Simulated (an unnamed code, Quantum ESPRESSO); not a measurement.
## Lattice dynamics of SrInH3 (Pm-3m) in two programs

Aim: the phonon dispersion of SrInH3 (Pm-3m), checked by a second program.

Main program and level: Quantum ESPRESSO 7.5; DFT LDA, scalar-relativistic, plane waves, PseudoDojo norm-conserving pseudopotentials.

Report form: the programs' logs are mostly left out.

The structure was built from a prototype and need not be the compound's stable phase.

### 1. Set-up

The structure is cubic, space group Pm-3m (No. 221). Conventional cell: a = 4.724 Å, b = 4.724 Å, c = 4.724 Å, α = 90.00°, β = 90.00°, γ = 90.00°. Nearest to Sr lie 6 H at 2.36 Å. Nearest to In lie 12 H at 3.34 Å. Nearest to H lie 2 Sr at 2.36 Å. Farther neighbours are not listed.

### 2. A probe with smearing

Before anything dear is run, a loose run with smearing shows whether this is a metal and how far the cell is from rest.

The input, probe.in:

```
&control
   calculation = 'scf'
   prefix = 'x'
   outdir = './tmp'
   pseudo_dir = './pseudo'
   tprnfor = .true.
   tstress = .true.
   verbosity = 'high'
/
&system
   ibrav = 0
   nat = 5
   ntyp = 3
   ecutwfc = 74.0
   occupations = 'smearing'
   smearing = 'gaussian'
   degauss = 0.01
/
&electrons
   conv_thr = 1.0d-07
   mixing_beta = 0.7
   electron_maxstep = 100
/
ATOMIC_SPECIES
 Sr     87.6200  Sr.upf
 In    114.8180  In.upf
 H       1.0080  H.upf
CELL_PARAMETERS angstrom
     4.723560000    0.000000000    0.000000000
     0.000000000    4.723560000    0.000000000
     0.000000000    0.000000000    4.723560000
ATOMIC_POSITIONS crystal
 Sr     0.500000000   0.500000000   0.500000000
 In     0.000000000   0.000000000   0.000000000
 H      0.000000000   0.500000000   0.500000000
 H      0.500000000   0.500000000   0.000000000
 H      0.500000000   0.000000000   0.500000000
K_POINTS automatic
 4 4 4 0 0 0
```

Started as:

```
$ OMP_NUM_THREADS=1 mpirun -n 4 pw.x -nk 4 -in probe.in > probe.out
```

It took 5.1 s on 4 MPI ranks of Arm Neoverse V2, shared host.

This step gave:

| Quantity | Value |
| --- | --- |
| volume per atom | 21.08 Å³ |
| pressure | -3.068 GPa |
| gap on the k-mesh | 0.2842 eV |

A gap of 0.28 eV on this mesh is too small to trust, so smearing is kept; the start stands at -3.1 GPa.

### 3. Relaxing the cell and atoms

The relaxation runs at a cutoff a fifth above that of the response, since stress converges more slowly with the basis than frequencies do. Forces and stress are brought to rest with tight thresholds.

The input, relax.in:

```
&control
   calculation = 'vc-relax'
   prefix = 'x'
   outdir = './tmp'
   pseudo_dir = './pseudo'
   tprnfor = .true.
   tstress = .true.
   forc_conv_thr = 2.0d-05
   etot_conv_thr = 1.0d-07
   nstep = 40
/
&system
   ibrav = 0
   nat = 5
   ntyp = 3
   ecutwfc = 89
   occupations = 'smearing'
   smearing = 'gaussian'
   degauss = 0.002
/
&electrons
   conv_thr = 1.0d-11
   mixing_beta = 0.7
   electron_maxstep = 100
/
&ions
/
&cell
   press_conv_thr = 0.2
/
ATOMIC_SPECIES
 Sr     87.6200  Sr.upf
 In    114.8180  In.upf
 H       1.0080  H.upf
CELL_PARAMETERS angstrom
     4.723560000    0.000000000    0.000000000
     0.000000000    4.723560000    0.000000000
     0.000000000    0.000000000    4.723560000
ATOMIC_POSITIONS crystal
 Sr     0.500000000   0.500000000   0.500000000
 In     0.000000000   0.000000000   0.000000000
 H      0.000000000   0.500000000   0.500000000
 H      0.500000000   0.500000000   0.000000000
 H      0.500000000   0.000000000   0.500000000
K_POINTS automatic
 6 6 6 0 0 0
```

Started as:

```
$ OMP_NUM_THREADS=1 mpirun -n 4 pw.x -nk 4 -in relax.in > relax.out
```

Run time: 96 s. Hardware: 4 MPI ranks; 6.4 min of CPU time.

Step by step:

```tsv
step	energy less that of the first step (eV)	largest force (eV/Å)	pressure (GPa)	volume (Å³)
1	0.0000	0.0000	-3.03	105.39
2	-0.0295	0.0000	-2.80	103.77
3	-0.0686	0.0000	-2.41	101.37
4	-0.1150	0.0000	-1.82	97.84
5	-0.1582	0.0000	-0.75	92.69
6	-0.1643	0.0000	0.19	89.38
7	-0.1647	0.0000	-0.01	90.02
8	-0.1647	0.0000	0.00	89.99
9	-0.1645	0.0000	0.00	89.99
```

```tsv
conventional cell, symmetrised	before	after	change
a (Å)	4.724	4.481	-5.1 %
b (Å)	4.724	4.481	-5.1 %
c (Å)	4.724	4.481	-5.1 %
volume (Å³/atom)	21.08	18.00	-14.6 %
```

Final coordinates:

```cif
data_structure
_symmetry_space_group_name_H-M 'P 1'
_symmetry_Int_Tables_number 1
_cell_length_a 4.4813
_cell_length_b 4.4813
_cell_length_c 4.4813
_cell_angle_alpha 90.000
_cell_angle_beta 90.000
_cell_angle_gamma 90.000
_cell_volume 89.99
loop_
_atom_site_label
_atom_site_type_symbol
_atom_site_fract_x
_atom_site_fract_y
_atom_site_fract_z
_atom_site_occupancy
Sr1 Sr 0.50000 0.50000 0.50000 1
In2 In 0.00000 0.00000 0.00000 1
H3 H 0.00000 0.50000 0.50000 1
H4 H 0.50000 0.50000 0.00000 1
H5 H 0.50000 0.00000 0.50000 1
```

The last row of the table of steps is pw.x's closing run on a basis chosen anew for the final cell, so its energy can jump.

Read from the output:

```yaml
volume_per_atom: 18.00 Å³
pressure: 0.003000 GPa
gap_on_the_k_mesh: 0 eV
```

The volume changes by -14.6 % from the cell with which this run began.

### 4. Self-consistent run for the response

Perturbation theory inherits every error of the wavefunctions, so the threshold is set near the limit of the arithmetic. Smearing stays on, as the first look found no gap above 0.3 eV.

The input, scf.in:

```
&control
   calculation = 'scf'
   prefix = 'x'
   outdir = './tmp'
   pseudo_dir = './pseudo'
   tprnfor = .true.
   tstress = .true.
/
&system
   ibrav = 0
   nat = 5
   ntyp = 3
   ecutwfc = 74.0
   occupations = 'smearing'
   smearing = 'gaussian'
   degauss = 0.002
/
&electrons
   conv_thr = 1.0d-12
   mixing_beta = 0.7
   electron_maxstep = 100
/
ATOMIC_SPECIES
 Sr     87.6200  Sr.upf
 In    114.8180  In.upf
 H       1.0080  H.upf
CELL_PARAMETERS angstrom
     4.481297864    0.000000000    0.000000000
     0.000000000    4.481297864    0.000000000
     0.000000000    0.000000000    4.481297864
ATOMIC_POSITIONS crystal
 Sr     0.500000000   0.500000000   0.500000000
 In     0.000000000   0.000000000   0.000000000
 H      0.000000000   0.500000000   0.500000000
 H      0.500000000   0.500000000   0.000000000
 H      0.500000000   0.000000000   0.500000000
K_POINTS automatic
 6 6 6 0 0 0
```

Started as:

```
$ OMP_NUM_THREADS=1 mpirun -n 4 pw.x -nk 4 -in scf.in > scf.out
```

Run time: 9.3 s. Hardware: 4 MPI ranks.

Read from the output:

- pressure: -0.009 GPa

The cell stands at -0.009 GPa, close enough for phonons.

### 5. Phonons on a q mesh

Linear response treats each wavevector in the unit cell, with no supercell; the 2×2×2 mesh fixes the range of the force constants to be had.

The input, ph.in:

```
phonons
&inputph
   prefix = 'x'
   outdir = './tmp'
   fildyn = 'x.dyn'
   tr2_ph = 1.0d-18
   alpha_mix(1) = 0.4
   nmix_ph = 8
   ldisp = .true.
   nq1 = 2
   nq2 = 2
   nq3 = 2
/
```

Started as:

```
$ OMP_NUM_THREADS=1 mpirun -n 4 ph.x -nk 4 -in ph.in > ph.out
```

The job ended after 27 min (4 MPI ranks; 1.8 h of CPU time).

Read from the output:

```
largest acoustic frequency at the zone centre before the sum rule  : -1.07 cm⁻¹
highest optical zone-centre mode (no LO-TO term)                   : 1389 cm⁻¹
lowest optical zone-centre mode                                    : -548.1 cm⁻¹
lowest mode on the q mesh (acoustic ones at the zone centre apart) : -684.8 cm⁻¹
```

Frequencies (cm⁻¹) at each irreducible wavevector; negative means imaginary. Frequencies by wavevector:

```tsv
q (fractions)	star	mode 1	mode 2	mode 3	mode 4	mode 13	mode 14	mode 15
0 0 0	1	-548.1	-548.1	-548.1	-457.2	1389	1389	1389
0 0 -0.5	3	-411.6	-411.6	-404.5	-364.1	1389	1389	1429
0 -0.5 -0.5	3	-684.8	-684.8	-517.6	-319.7	1389	1404	1449
-0.5 -0.5 -0.5	1	-495.9	-495.9	-495.9	-399.1	1409	1409	1456
```

The acoustic modes at Γ come out as far as 1.1 cm⁻¹ from zero, where they should vanish, a small numerical error. The lowest optical mode is imaginary, 548i cm⁻¹, an instability at this level and on this k mesh.

### 6. Fourier transform to real space

The dynamical matrices of the mesh are Fourier-transformed to force constants in real space.

The input, q2r.in:

```
&input
   fildyn = 'x.dyn'
   zasr = 'crystal'
   flfrc = 'x.fc'
/
```

Started as:

```
$ q2r.x < q2r.in > q2r.out
```

Wall time 0.48 s (1 thread).

### 7. Dispersion

From the force constants any wavevector is cheap; points of the mesh come back as solved, but for the sum rule and, in polar crystals, the LO-TO term at Γ; the rest is interpolation.

The input, matdyn.in:

```
&input
   asr = 'crystal'
   flfrc = 'x.fc'
   flfrq = 'x.freq'
   flvec = 'x.modes'
   q_in_band_form = .true.
   q_in_cryst_coord = .true.
/
8
  0.0000000   0.0000000   0.0000000  12  ! GAMMA
  0.0000000   0.5000000   0.0000000  12  ! X
  0.5000000   0.5000000   0.0000000  12  ! M
  0.0000000   0.0000000   0.0000000  12  ! GAMMA
  0.5000000   0.5000000   0.5000000  12  ! R
  0.0000000   0.5000000   0.0000000   1  ! X
  0.5000000   0.5000000   0.5000000  12  ! R
  0.5000000   0.5000000   0.0000000   1  ! M
```

Started as:

```
$ matdyn.x -in matdyn.in > matdyn.out
```

It took 0.51 s on 1 thread.

This step gave:

```yaml
lowest_frequency_on_the_path: -684.8 cm⁻¹
```

Matdyn.x, sum rule crystal. The phonon branches at the labelled points (cm⁻¹):

```tsv
point	branch 1	branch 2	branch 3	branch 4	branch 12	branch 13	branch 14	branch 15
Γ	-548	-548	-548	-457	68	1389	1389	1389
halfway	-486	-486	-432	-411	128	1389	1389	1409
X	-412	-412	-404	-364	344	1389	1389	1429
halfway	-555	-549	-435	-369	298	1389	1399	1437
M	-685	-685	-518	-320	377	1389	1404	1449
halfway	-508	-474	-443	-434	122	1389	1397	1420
Γ	-548	-548	-548	-457	68	1389	1389	1389
halfway	-512	-481	-481	-358	117	1398	1398	1427
R	-496	-496	-496	-399	151	1409	1409	1456
halfway	-551	-499	-466	-452	151	1399	1401	1441
X	-412	-412	-404	-364	344	1389	1389	1429
jump to R	-496	-496	-496	-399	151	1409	1409	1456
halfway	-584	-584	-507	-384	164	1401	1406	1450
M	-685	-685	-518	-320	377	1389	1404	1449
```

Lowest modes at the softest wavevector of the mesh; phase exp(i q.(R + tau)). The modes at q = (0.500, 0.000, 0.500) (shares of kinetic energy by element, %) (negative means imaginary):

```tsv
mode	frequency (cm⁻¹)	Sr %	In %	H %
1	-684.9	0	0	99
2	-684.9	0	0	99
3	-517.6	0	0	100
4	-319.7	0	0	100
5	-319.7	0	0	100
6	-41.5	0	100	0
```

Displacements in mode 2 (-684.9 cm⁻¹), the largest set to 1, in the home cell:
```
Sr1  0.00  0.00  0.01
In2  0.01  0.00  0.00
H3   0.00  0.00  0.00
H4   0.00  0.00  0.00
H5   0.00  0.00 -1.00
```

Displacements in mode 6 (-41.5 cm⁻¹), the largest set to 1, in the home cell:
```
Sr1 0.00 0.00 0.00
In2 0.00 1.00 0.00
H3  0.00 0.00 0.00
H4  0.00 0.00 0.00
H5  0.00 0.00 0.00
```

Force constants by pair (phonopy on the run's constants); pairs near half the supercell's span include their periodic images. Pair force constants, by row:

```tsv
atom	neighbour	distance (Å)	third of the trace (eV/Å²)	along the pair's line (eV/Å²)
Sr1	itself	0	7.176	–
Sr1	H	2.241	-1.079	-3.338
Sr1	In	3.881	-0.1231	-0.5656
Sr1	Sr	4.481	0.0444	-0.0433
Sr1	H	5.01	-0.0423	0.0151
Sr1	Sr	6.338	0.014	-0.1093
Sr1	H	6.722	0.1522	0.2031
In2	itself	0	-0.151	–
In2	H	3.169	0.1151	0.5164
In2	Sr	3.881	-0.1231	-0.5656
In2	In	4.481	-0.0413	-0.4452
In2	H	5.488	0.0095	0.0218
In2	In	6.338	-0.0838	-0.1065
H3	itself	0	2.003	–
H3	Sr	2.241	-1.079	-3.338
H3	H	3.169	7.00e-4	-0.1047
H3	In	3.169	0.1151	0.5164
H3	H	4.481	-0.1855	-0.2332
H3	H	4.481	0.0772	0.046
H3	Sr	5.01	-0.0423	0.0151
H3	H	5.488	-0.0269	-0.0688
H3	In	5.488	0.0095	0.0218
H4	itself	0	2.003	–
H4	Sr	2.241	-1.079	-3.338
H4	H	3.169	7.00e-4	-0.1047
H4	In	3.169	0.1151	0.5164
H4	H	4.481	0.0772	0.046
H4	H	4.481	-0.1855	-0.2332
H4	Sr	5.01	-0.0423	0.0151
H4	H	5.488	-0.0269	-0.0688
```

Mode patterns, pair constants, displacements and means over the zone were worked out by phonopy from the force constants of q2r.x.

The path dips to 685i cm⁻¹.

### 8. Sums over the zone

Sums over the zone need many more wavevectors than were solved, so the interpolation is sampled on a dense mesh.

The input, matdyn.in:

```
&input
   asr = 'crystal'
   flfrc = 'x.fc'
   dos = .true.
   fldos = 'x.dos'
   nk1 = 10
   nk2 = 10
   nk3 = 10
   deltaE = 1.0
/
```

Started as:

```
$ matdyn.x -in matdyn.in > matdyn.out
```

Wall time 26 s (1 thread).

This step gave:

| Quantity | Value |
| --- | --- |
| share of modes beyond 3i cm⁻¹ on the dense interpolated mesh | 0.3947 |

The phonon density of states has structure finer than the step of the table below, so its rows give means over 100 cm⁻¹, whole bins alone (the curve runs from -685 to 1443 cm⁻¹). Peaks (cm⁻¹: height): total -348.8: 0.0268, 57.2: 0.0653, 141.2: 0.0440, 1401.2: 0.0865; H -348.8: 0.0261, 1401.2: 0.0861; In 57.2: 0.0402; Sr 71.2: 0.0247, 141.2: 0.0391.

Tetrahedra. Table of phonon density of states by wavenumber; means over each step; values in 1/cm⁻¹/cell:

```tsv
wavenumber (cm⁻¹)	total	H	In	Sr
-600	0.00526	0.00523	2.0e-5	8.6e-6
-500	0.0198	0.0197	8.4e-5	6.8e-6
-400	0.0215	0.0211	3.8e-4	7.6e-6
-300	0.00547	0.00520	2.5e-4	5.8e-6
-200	0.00222	0.00163	5.7e-4	1.8e-5
-100	0.00296	9.5e-4	0.00196	4.7e-5
0	0.0134	3.0e-4	0.0109	0.00223
100	0.0406	0.00159	0.0154	0.0236
200	0.00633	0.00212	4.8e-4	0.00373
300	0.00208	0.00191	5.1e-5	1.2e-4
400	8.6e-5	8.6e-5	5.8e-8	0
500	0	0	0	0
```

### 9. Zone-centre analysis

A rigid shift of the crystal must cost nothing, but grids and finite bases break this; the acoustic sum rule is imposed before the matrix is diagonalised again.

The input, dynmat.in:

```
&input
   fildyn = 'x.dyn1'
   asr = 'simple'
   fileig = 'dynmat.eig'
/
```

Started as:

```
$ dynmat.x -in dynmat.in > dynmat.out
```

Elapsed: 0.48 s, on 1 thread.

This step gave:

| Item | Value |
| --- | --- |
| lowest optical zone-centre mode | -548.0 cm⁻¹ |

Unit eigenvectors of the mass-weighted matrix after the sum rule; no LO-TO term. Modes at Γ, with each element's share of the kinetic energy (negative means imaginary):

```tsv
mode	frequency (cm⁻¹)	Sr %	In %	H %
1	-548.0	0	1	99
2	-548.0	0	1	99
3	-548.0	0	1	99
4	-457.0	0	0	100
5	-457.0	0	0	100
6	-457.0	0	0	100
7	0.0	43	56	1
8	0.0	43	56	1
9	0.0	43	56	1
10	67.9	56	43	1
11	67.9	56	43	1
12	67.9	56	43	1
13	1388.9	1	0	99
14	1388.9	1	0	99
15	1388.9	1	0	99
```

Displacements in mode 3 (-548.0 cm⁻¹), the largest set to 1:
```
Sr1  0.00  0.00 -0.01
In2  0.00  0.00 -0.01
H3   0.00 -0.01  1.00
H4  -0.36 -0.01  0.01
H5  -0.36  0.00  1.00
```

Displacements in mode 14 (1388.9 cm⁻¹), the largest set to 1:
```
Sr1  0.00  0.00 -0.01
In2  0.00  0.00  0.00
H3   0.00  0.00 -0.01
H4   0.00  0.00  1.00
H5   0.00 -0.31 -0.01
```

The rule moves no optical mode by more than 0.2 cm⁻¹.

### 10. Sum rules set otherwise (asr crystal)

The rule can be imposed in more than one way; the choices should agree where the raw error is small.

The input, dynmat.in:

```
&input
   fildyn = 'x.dyn1'
   asr = 'crystal'
   fileig = 'dynmat.eig'
/
```

Started as:

```
$ dynmat.x -in dynmat.in > dynmat.out
```

Elapsed: 0.47 s, on 1 thread.

Numbers from this step:

- lowest optical zone-centre mode: -548.1 cm⁻¹

Zone-centre frequencies as printed; negative means imaginary. Modes:

```tsv
mode	frequency (cm⁻¹)
1	-548.1
2	-548.1
3	-548.1
4	-457.2
5	-457.2
6	-457.2
7	0
8	0
9	0
10	67.89
11	67.89
12	67.89
13	1389
14	1389
15	1389
```

Against the first rule no mode moves by more than 0.2 cm⁻¹.

### 11. Sum rules set otherwise (asr no)

Without the rule the raw error of the acoustic modes shows.

The input, dynmat.in:

```
&input
   fildyn = 'x.dyn1'
   asr = 'no'
   fileig = 'dynmat.eig'
/
```

Started as:

```
$ dynmat.x -in dynmat.in > dynmat.out
```

The job ended after 0.47 s (1 thread).

Zone-centre frequencies as printed; negative means imaginary. Modes:

```tsv
mode	frequency (cm⁻¹)
1	-548.1
2	-548.1
3	-548.1
4	-457.2
5	-457.2
6	-457.2
7	-1.07
8	-1.07
9	-1.07
10	67.9
11	67.9
12	67.9
13	1389
14	1389
15	1389
```

Against the first rule no mode moves by more than 1.1 cm⁻¹.

(Continued in part 2 of 2.)

[Host names and launcher messages were left out of these logs when they were recorded.]

[Logs are printed without paths, hosts, clocks, repeated set-up lines and the standing remarks that a program may print on its own settings, such as how far it seeks lower states.]

[Hosts, paths, dates, database ids (printed as entryN), source tags and the programs' standing remarks are cut or masked in the printed files.]
